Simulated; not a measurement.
# Quasiparticle gap of WS2/WSe2 (heterobilayer), part 2 of 2

How far does one-shot GW move the PBE gap of WS2/WSe2 (heterobilayer)?

PBE, then G0W0 on it, plane waves, PAW. Known limits of the many-body steps: finite bands, screening cutoff and k mesh; no spin-orbit coupling in G0W0.

So far. Step 2 (Relaxation): The program's warnings for this run: band table not solved further. Step 3 (The PBE band structure): Over mesh and path the gap is 0.979 eV, direct, at k = (0.333, 0.333, 0.000). The program's warnings for this run: xc potential rough in thin density.

In doubt: masses and optical values from hybrid runs of this build are listed as unsure (in some of the runs), which bears on the screening that GW takes from such a start.

## 4. G0W0 on the 9×9×1 mesh

G0W0 replaces the xc potential by a self-energy built once from the orbitals of the start. Levels are corrected in the window of bands that the input names, at points of the mesh.

This step: G0W0 on PBE, plane waves, PAW.

File input.yaml:

```yaml
crystal:
  lattice:
    - [3.2170112276, 0.0, 0.0]
    - [-1.6085056138, 2.7860134473, 0.0]
    - [0.0, 0.0, 42.2]
  atoms:
    - { symbol: W, position: [0.3333333333, 0.6666666667, 0.4241978295] }
    - { symbol: S, position: [0.6666666667, 0.3333333333, 0.4610241516] }
    - { symbol: S, position: [0.6666666667, 0.3333333333, 0.3873417109] }
    - { symbol: W, position: [0.6666666667, 0.3333333333, 0.5721357674] }
    - { symbol: Se, position: [0.3333333333, 0.6666666667, 0.6126582891] }
    - { symbol: Se, position: [0.3333333333, 0.6666666667, 0.5316346086] }
  periodic: [true, true, false]
kpoints:
  mp_grid: { grid: [9, 9, 1] }
hamiltonian:
  xc: pbe
  pseudopotentials: { kind: paw, paw: { folder: "./paw" } }
scf:
  occupations: { method: fixed }
  convergence: { dr2_threshold: 1.0e-10 }
gw:
  n_empty_bands: 733
  ecut_chi: 90.0
  qp_bands: [v2, c2]
  qp_kpoints: band_edges
  screening: { model: contour_deformation }
```

The run is started by

```console
$ dft run input.yaml --threads 3 --pin off --max-ram 92160MiB --backend cuda --events-out ev --progress --plain --runs-dir out --devices 1 --max-vram 13GiB
```

Numbers of over 12 decimals in the logs are rounded to 6 here.

Output:

```text
GPUs: using 1 of 1 available (devices: 1).
[...]
GPU FFT provider: cuFFT
GPU libraries: cuBLAS 13.8.2, cuFFT 12.4.0, cuSOLVER 12.3.4
Crystal: 6 atoms, lattice volume = 378.223 Å³
Basis set: ecut = 420 eV, 7521 PW (Γ)
Bands: 44, of which v1, the nominal top of the filled ones, is band 36 counted from 1 (35 counted from 0)
Symmetry: 6 space group operations
[...]
k-points: 12 of 81 (time reversal used)
[...]
GPU buffer pool allocated for 165888 grid points (all kernels)
[...]
SCF iter   1: F=—  HF=-33518.866003 eV  |F-HF|=—  |Δ(HF+E_count)|=         —  Δρ=2.24e-2  dr2=2.66e0  ethr=3.10e-3  ⟨swp⟩=7.2  Hψ=2636  notcnv=0  defer=61
[...]
SCF iter  17: F=-33518.147569 eV  HF=-33518.147569 eV  |F-HF|=1.46e-11  |Δ(HF+E_count)|=  5.82e-11  Δρ=6.77e-8  dr2=6.30e-11  ethr=1.00e-12  ⟨swp⟩=19.8  Hψ=2750  notcnv=0
SCF 1 converged in 17 iterations: F = -33518.147569 eV  dr2 = 6.30e-11
[...]
the band table was solved once the SCF had ended and its energy, with any forces and stress, was formed, with the checks that follow a solve (3035 applications of the Hamiltonian). They found nothing against the state; the energy, forces and stress were not computed again (output.eigenvalues in the input reference)
[...]
G₀W₀ screening: q 1/12
[... further progress lines ...]
[...]
SCF converged after 17 iterations
Free energy (F): -33518.147569 eV
[...]
Internal energy: -33518.147569 eV  (E = F + TS)
E sigma→0 (E₀):  -33518.147569 eV
Fermi energy:    -5.038652 eV
[...]
--- Band table (eV; the first three rows and the last of 12) ---
  k-point 0: bands = [... 32 lower, -5.9985, -5.9985, -5.8487, -5.1044, -2.9241, -2.9241, -2.7335, -2.7335, ... 4 higher]
  k-point 1: bands = [... 32 lower, -6.3260, -6.1221, -5.8704, -5.3734, -3.0604, -2.9981, -2.9046, -2.5713, ... 4 higher]
  k-point 2: bands = [... 32 lower, -6.6338, -6.4864, -6.3222, -5.9873, -3.4382, -3.1891, -3.0296, -2.6920, ... 4 higher]
  k-point 11: bands = [... 32 lower, -7.9147, -7.5712, -5.7531, -5.0387, -4.0599, -3.0597, -2.7230, -2.0396, ... 4 higher]
--- G₀W₀: contour deformation, 7 samples at zero and on the imaginary axis and 2 off it, 81 q-points, 733 empty bands' worth ---
  eigenvalues of the whole cell's RPA ε∞ on this k-mesh (on a slab, of 1 + 4πα/V) = 1.2499, 5.0068, 5.0068; static W/v taken at q = 0 is 0.372519
  bands read: the sum over 769 bands ends inside a degenerate multiplet in 1 slot, whose members it reads at an even weight; the widest, k=0: bands 769 to 770 (counted from 1) at 1/2 each
  gw.qp_kpoints: band_edges: 9 of 12 stored k-points solved, in 1 pass; an edge of the gap read off the rows below is read off those points alone
    valence top: of the k-points left out ik 7 came nearest to being solved in a further pass, in band 36 (counted from 1, as in the quasiparticle table): it holds the edge there only if its correction is more favourable than any solved in that band by at least 0.603 eV; those differ by 0.206 eV
    conduction bottom: of the k-points left out ik 5 came nearest to being solved in a further pass, in band 37 (counted from 1, as in the quasiparticle table): it holds the edge there only if its correction is more favourable than any solved in that band by at least 0.511 eV; those differ by 0.173 eV
    ik  band        ε_KS         Σx   Σc(E_QP)       V_xc       Z   E_QP_lin       E_QP  E_QP is
     0    35     -5.8487   -18.1587     0.9548   -16.9261  0.7379    -6.1280    -6.1264  root
     0    36     -5.1044   -19.0705     0.6094   -18.2587  0.7450    -5.3074    -5.3068  root
     0    37     -2.9241   -13.6404    -4.0646   -18.2416  0.7416    -2.3802    -2.3877  root
     0    38     -2.9241   -13.6404    -4.0646   -18.2416  0.7416    -2.3802    -2.3877  root
     1    35     -5.8704   -18.4423     0.9876   -17.1839  0.7381    -6.1428    -6.1412  root
     1    36     -5.3734   -19.0721     0.7734   -18.0829  0.7440    -5.5901    -5.5893  root
     1    37     -3.0604   -13.3797    -3.9293   -17.7878  0.7380    -2.5758    -2.5816  root
     1    38     -2.9981   -13.7672    -4.0175   -18.2758  0.7418    -2.5010    -2.5070  root
     3    35     -6.3846   -18.5142     1.3677   -16.8640  0.7302    -6.6689    -6.6671  root
     3    36     -5.9788   -18.9925     1.5769   -17.0490  0.7471    -6.3484    -6.3454  root
     3    37     -3.2448   -15.2835    -4.1361   -19.9196  0.7309    -2.7383    -2.7448  root
     3    38     -3.2029   -13.8552    -3.9853   -18.2505  0.7389    -2.7888    -2.7929  root
     4    35     -6.2027   -17.9549     1.4151   -16.1771  0.7427    -6.5693    -6.5655  root
     4    36     -5.7385   -18.3995     1.5672   -16.4236  0.7538    -6.1507    -6.1472  root
     4    37     -3.0620   -16.3335    -4.4614   -21.3265  0.7246    -2.5221    -2.5305  root
     4    38     -2.6784   -15.2565    -4.5262   -20.2502  0.7179    -2.2030    -2.2110  root
     6    35     -6.5147   -18.6831     1.7616   -16.5094  0.7430    -6.9308    -6.9269  root
     6    36     -5.8441   -19.3302     1.2087   -17.8611  0.7388    -6.1059    -6.1044  root
     6    37     -3.7097   -13.3944    -3.6079   -17.3818  0.7486    -3.3273    -3.3302  root
     6    38     -3.2759   -13.8336    -3.7967   -18.0399  0.7438    -2.8626    -2.8663  root
     8    35     -6.3259   -18.4492     1.1341   -17.0262  0.7402    -6.6165    -6.6148  root
     8    36     -5.5007   -18.1016     1.0705   -16.7059  0.7488    -5.8280    -5.8259  root
     8    37     -3.1246   -16.3279    -4.2702   -21.1016  0.7248    -2.6140    -2.6212  root
     8    38     -2.5090   -15.4910    -4.5813   -20.5356  0.7175    -2.0384    -2.0458  root
     9    35     -6.4880   -19.2439     1.1459   -17.8668  0.7331    -6.7204    -6.7192  root
     9    36     -5.6554   -18.8284     1.0022   -17.5762  0.7398    -5.9067    -5.9054  root
     9    37     -3.5741   -13.5625    -3.6142   -17.5403  0.7485    -3.2078    -3.2105  root
     9    38     -3.0355   -13.7829    -3.7571   -17.9239  0.7429    -2.6480    -2.6516  root
    10    35     -6.1270   -18.7377     0.7444   -17.7770  0.7395    -6.3440    -6.3433  root
    10    36     -5.3574   -18.3082     0.7166   -17.3460  0.7441    -5.6041    -5.6030  root
    10    37     -3.5174   -15.8329    -3.8064   -20.0960  0.7344    -3.0557    -3.0606  root
    10    38     -2.8127   -15.0376    -3.9186   -19.3555  0.7378    -2.4094    -2.4133  root
    11    35     -5.7531   -18.7374     0.3966   -18.1539  0.7429    -5.9406    -5.9400  root
    11    36     -5.0387   -18.3548     0.4523   -17.6839  0.7455    -5.2581    -5.2574  root
    11    37     -4.0599   -15.7758    -3.4820   -19.7055  0.7423    -3.6083    -3.6122  root
    11    38     -3.0597   -15.7499    -3.7944   -19.9659  0.7396    -2.6344    -2.6381  root
```

Run time: 2.3 min. Hardware: 1 × NVIDIA H100 80GB HBM3 (shared by 6 runs) with 3 threads of AMD EPYC 7R13 (Zen 3), shared host; peak memory 3.8 GiB.

This step gave:

```
bands summed                                    : 769
plane waves in the screening matrix             : 791
q-points in the mesh                            : 81
G0W0 gap over the corrected points              : 1.645 eV
k of the valence top                            : 0.3333, 0.3333, 0
k of the conduction bottom                      : 0.3333, 0.3333, 0
starting gap on the mesh                        : 0.9788 eV
Z at the valence top                            : 0.7455
Z at the conduction bottom                      : 0.7423
least direct G0W0 gap over the corrected points : 1.645 eV
```

Over 9 of 12 irreducible mesh points the G0W0 gap is 1.645 eV, direct, at k = (0.333, 0.333, 0.000). The PBE gap of this run on the mesh is 0.979 eV. The two states that bound the G0W0 gap lie that far apart at the start, so the correction of the gap is 1.645 − 0.979 = +0.666 eV.

Labels follow the order of the start: v1 is the top filled band, c1 the lowest empty one; levels that stay degenerate share a row, the window can cut a multiplet, doubted levels are not marked in this list, bands outside the window were not corrected, and the list may be a part of the corrected levels. The levels before and after the correction (eV, zero at the valence-band top of each column):

```
           conduction bottom  valence top
Kohn-Sham               0.98         0.00
     G0W0               1.65         0.00
```

```csv
,level,occupation,energy (eV)
Kohn-Sham,(0.333 0.333 0) v2,2,-0.714
Kohn-Sham,(0.333 0.333 0) v1,2,0.000
Kohn-Sham,(0.333 0.333 0) c1,0,0.979
Kohn-Sham,(0.333 0.333 0) c2,0,1.979
G0W0,(0.333 0.333 0) v2,2,-0.683
G0W0,(0.333 0.333 0) v1,2,0.000
G0W0,(0.333 0.333 0) c1,0,1.645
G0W0,(0.333 0.333 0) c2,0,2.619
```

The parts of the quasiparticle energy for the two states that bound the G0W0 gap, in eV on the run's own scale (QP = start + Σx + Σc − Vxc, with Σc at the quasiparticle energy):

```
             edge                      k  band   start       Σx      Σc      Vxc      Z      QP
      valence top  (0.333, 0.333, 0.000)    36  −5.039  −18.355   0.452  −17.684  0.746  −5.257
conduction bottom  (0.333, 0.333, 0.000)    37  −4.060  −15.776  −3.482  −19.706  0.742  −3.612
```

## 5. Spin-orbit coupling in PBE

This run has two-component orbitals with spin-orbit coupling.

This step: DFT, PBE with spin-orbit coupling, plane waves, PAW.

input.yaml: that of step 4 with these lines changed.

```diff
@@ -15,13 +15,17 @@
   mp_grid: { grid: [9, 9, 1] }
+  band_path:
+    path: [[0.0, 0.0, 0.0], [0.5, 0.0, 0.0], [0.3333333333, 0.3333333333, 0.0]]
+    npoints: 1
 hamiltonian:
   xc: pbe
-  pseudopotentials: { kind: paw, paw: { folder: "./paw" } }
+  pseudopotentials: { kind: paw_fr, paw: { folder: "./paw" } }
 scf:
-  occupations: { method: fixed }
-  convergence: { dr2_threshold: 1.0e-10 }
-gw:
-  n_empty_bands: 733
-  ecut_chi: 90.0
-  qp_bands: [v2, c2]
-  qp_kpoints: band_edges
-  screening: { model: contour_deformation }
+  occupations: { method: fermi_dirac, width: 0.02 }
+  n_extra_bands: 12
+magnetization:
+  noncollinear: true
+  spin_orbit: true
+output:
+  eigenvalues: true
+  forces: true
+  stress: true
```

Output:

```text
[...]
GPUs: using 1 of 1 available (devices: 1).
[...]
non-collinear run that drives no moment, with spin-orbit: no starting moment large enough to seed its density (crystal.atoms[].spin), no starting occupations that ask for one, no magnetisation constraint and no magnetic field, so the semilocal B_xc is pinned to zero
[...]
GPU FFT provider: cuFFT
GPU libraries: cuBLAS 13.8.2, cuFFT 12.4.0, cuSOLVER 12.3.4
Crystal: 6 atoms, lattice volume = 378.223 Å³
Basis set: ecut = 420 eV, 7521 PW (Γ), exchange–correlation on 48×48×576 points (8 copies of the dense FFT grid, shifted against one another)
Bands: 84, of which v1, the nominal top of the filled ones, is band 72 counted from 1 (71 counted from 0)
Symmetry: 6 space group operations + 6 with time reversal
[...]
k-points: 12 of 81 (time reversal used)
Projection manifold: j_resolved (fully-relativistic pseudo-atomic orbitals)
[...]
GPU buffer pool allocated for 165888 grid points (all kernels)
[...]
SCF iter   1: F=—  HF=-33568.486226 eV  |F-HF|=—  |Δ(HF+E_count)|=         —  Δρ=2.31e-2  dr2=2.76e0  dr2_m=0.00e0 (ungated)  ethr=3.10e-3  |M|=0.00e0 ∫|m|=0.00e0 μB  |m|>n=0.0e0 m-floor=0.0e0 τ_xc=0.0e0  β_m=0.30  ⟨swp⟩=12.0  Hψ=6646  notcnv=0
[...]
spin=Noncollinear: Resta preconditioning applied to the charge; magnetization (m_x, m_y, m_z) channels mix plain (no charge-response kernel on spin).
[...]
Absolute magnetization: 0.0000 μB (∫|m|)
  site 0: m = (+0.0000, +0.0000, +0.0000) μB, |m| = 0.0000 μB  (R = 1.00 Å)
  site 1: m = (+0.0000, +0.0000, +0.0000) μB, |m| = 0.0000 μB  (R = 1.00 Å)
  site 2: m = (+0.0000, +0.0000, +0.0000) μB, |m| = 0.0000 μB  (R = 1.00 Å)
  site 3: m = (+0.0000, +0.0000, +0.0000) μB, |m| = 0.0000 μB  (R = 1.04 Å)
  site 4: m = (+0.0000, +0.0000, +0.0000) μB, |m| = 0.0000 μB  (R = 1.04 Å)
  site 5: m = (+0.0000, +0.0000, +0.0000) μB, |m| = 0.0000 μB  (R = 1.04 Å)
Free energy (F): -33567.721243 eV
[...]
Internal energy: -33567.721243 eV  (E = F + TS)
E sigma→0 (E₀):  -33567.721243 eV
Fermi energy:    -4.455240 eV
[...]
--- Forces (eV/Å), atoms counted from 1 ---
  atom   1  W      0.00000000     0.00000000    -0.09027498
  atom   2  S      0.00000000    -0.00000000    -0.01992789
  atom   3  S      0.00000000     0.00000000    -0.11456820
  atom   4  W      0.00000000    -0.00000000     0.07504176
  atom   5  Se     0.00000000     0.00000000     0.14351536
  atom   6  Se     0.00000000     0.00000000     0.00619833
  max |Σ_I F_I| component: 1.56e-5 eV/Å
--- 2D stress c σ (N/m, compression-positive) ---
        4.281136       0.000000       0.000000
        0.000000       4.281136       0.000000
        0.000000       0.000000       0.000000
  P = ½ c Tr σ = 4.2811 N/m
--- Band table (eV; the first three rows and the last of 12) ---
  k-point 0: bands = [... 68 lower, -5.7393, -5.7393, -5.0557, -5.0557, -2.9934, -2.9934, -2.9476, -2.9476, ... 8 higher]
  k-point 1: bands = [... 68 lower, -5.8299, -5.7818, -5.3529, -5.3047, -3.1966, -3.1542, -2.9555, -2.9242, ... 8 higher]
  k-point 2: bands = [... 68 lower, -6.2971, -6.2894, -5.9250, -5.9225, -3.4989, -3.4845, -3.1797, -3.1665, ... 8 higher]
  k-point 11: bands = [... 68 lower, -5.9567, -5.5303, -5.2306, -4.8205, -4.0848, -4.0603, -3.1798, -3.0678, ... 8 higher]
[key lines of the parts left out:]
SCF converged after 12 iterations
Magnetization: |M| = 0.0000 μB,  M = (+0.0000, +0.0000, +0.0000) μB
```

Elapsed: 22 s, on 1 × NVIDIA H100 80GB HBM3 (shared by 6 runs) with 3 threads; peak memory 1.2 GiB.

This step gave:

- gap: 0.7357 eV
- valence top at: K
- conduction bottom at: K
- least direct gap: 0.7357 eV
- cell height: 42.2 Å
- thickness between outer atoms: 9.508 Å
- ionisation potential (top face): 4.770 eV
- electron affinity (top face): 4.034 eV

Over mesh and listed points the gap is 0.736 eV, direct, at k = (0.333, 0.333, 0.000). PBE+SOC against PBE: 0.736 − 0.979 = −0.243 eV, with the same mesh, set of files (read in its fully relativistic form for the spin-orbit run) and cutoff, and both edges at the same k points. The spin-orbit run sees mesh and listed points alone, so its gap is an upper bound: the coupling can move an edge off these points, the more so as this crystal has no centre of inversion, and the change over the zone, its sign included where it is small, is not known.

## 6. The runs together

Each gap is the least one over the points named; times are wall times on shared hosts, not benchmarks. A G0W0 time includes the run's own self-consistent start. Runs with listed points see these and the mesh alone, so an edge that moves elsewhere is missed. Rows marked * are further runs, not shown as steps, whose inputs differ from the G0W0 step on the same start in the columns given; solver thresholds can differ too.

| level | mesh | files, cutoff | bands summed, screening | points | gap (eV) | valence top | conduction bottom | least direct gap (eV) | time |
| --- | --- | --- | --- | --- | --- | --- | --- | --- | --- |
| PBE | 9×9×1 | soft_1 PAW, 420 eV | - | mesh and path | 0.979 | (0.333, 0.333, 0.000) | (0.333, 0.333, 0.000) | 0.979 | 16 s |
| PBE+SOC | 9×9×1 | soft_1 PAW, 420 eV | - | mesh and listed points | 0.736 | (0.333, 0.333, 0.000) | (0.333, 0.333, 0.000) | 0.736 | 22 s |
| G0W0@PBE* | 9×9×1 | soft_1 PAW, 420 eV | 339, 50 eV | 9 of 12 irreducible mesh points | 1.661 | (0.333, 0.333, 0.000) | (0.333, 0.333, 0.000) | 1.661 | 68 s |
| G0W0@PBE | 9×9×1 | soft_1 PAW, 420 eV | 769, 90 eV | 9 of 12 irreducible mesh points | 1.645 | (0.333, 0.333, 0.000) | (0.333, 0.333, 0.000) | 1.645 | 2.3 min |

## 7. Outcome

```json
{
 "PBE gap over mesh and path": "0.979 eV, direct, at k = (0.333, 0.333, 0.000)",
 "G0W0@PBE gap over 9 of 12 irreducible mesh points": "1.645 eV, direct, at k = (0.333, 0.333, 0.000)",
 "PBE+SOC gap over mesh and listed points": "0.736 eV",
 "GW settings": "9×9×1 mesh, 733 empty bands, screening to 90 eV",
 "known limits": "finite bands, screening cutoff and k mesh; no spin-orbit coupling in G0W0"
}
```

In words: Over 9 of 12 irreducible mesh points the G0W0 gap is 1.645 eV, direct, at k = (0.333, 0.333, 0.000). The PBE gap of this run on the mesh is 0.979 eV. The two states that bound the G0W0 gap lie that far apart at the start, so the correction of the gap is 1.645 − 0.979 = +0.666 eV. The valence state moves by −5.257 − (−5.039) = −0.218 eV and the conduction state by −3.612 − (−4.060) = +0.448 eV, on the run's own scale; with 339 bands the edge states move by +0.058 and +0.741 eV, so the split between the edges depends on the bands and cutoff. Both edges that PBE shows over mesh and path lie at k points where levels were corrected. Levels at other points were not corrected, so a lower G0W0 gap elsewhere in the zone is not ruled out. From 339 bands and 50 eV to 769 bands and 90 eV the gap moves by 1.645 − 1.661 = −0.016 eV; bands and screening cutoff rise together, so their parts are not told apart. Two runs can't test a law of convergence, so the limit is not known. G0W0 on other starts in this series, not shown as steps and not all at these settings: 1.791 eV on HSE06 (9×9×1, soft_1 PAW, 376 bands, 54 eV). PBE+SOC against PBE: 0.736 − 0.979 = −0.243 eV, with the same mesh, set of files (read in its fully relativistic form for the spin-orbit run) and cutoff, and both edges at the same k points. The spin-orbit run sees mesh and listed points alone, so its gap is an upper bound: the coupling can move an edge off these points, the more so as this crystal has no centre of inversion, and the change over the zone, its sign included where it is small, is not known. What spin-orbit coupling does to the G0W0 levels was not computed, so no sum with the G0W0 gap is formed. The G0W0 runs are scalar-relativistic. No pair of G0W0 runs that differ in the mesh alone is shown (9×9×1 is a supercell whose nearest images lie 29 Å apart), so the error from the mesh is not known here. G0W0 is shown with one set of atomic data (soft_1 PAW), so the error from the files is not known here.

[Paths, hosts, dates, memory and timing lines, banners, echoed tables and standing remarks are left out of the program output.]

[Logs are printed without paths, hosts, clocks, repeated set-up lines and the standing remarks that a program may print on its own settings, such as how far it seeks lower states.]

[Runs of the session that timed out or met a known fault of the program may be left out.]

[Cells called generated may have been cut or substituted from an entry of the Crystallography Open Database or the Materials Project.]

[Hosts, paths, dates, database ids (printed as entryN), source tags and the programs' standing remarks are cut or masked in the printed files.]
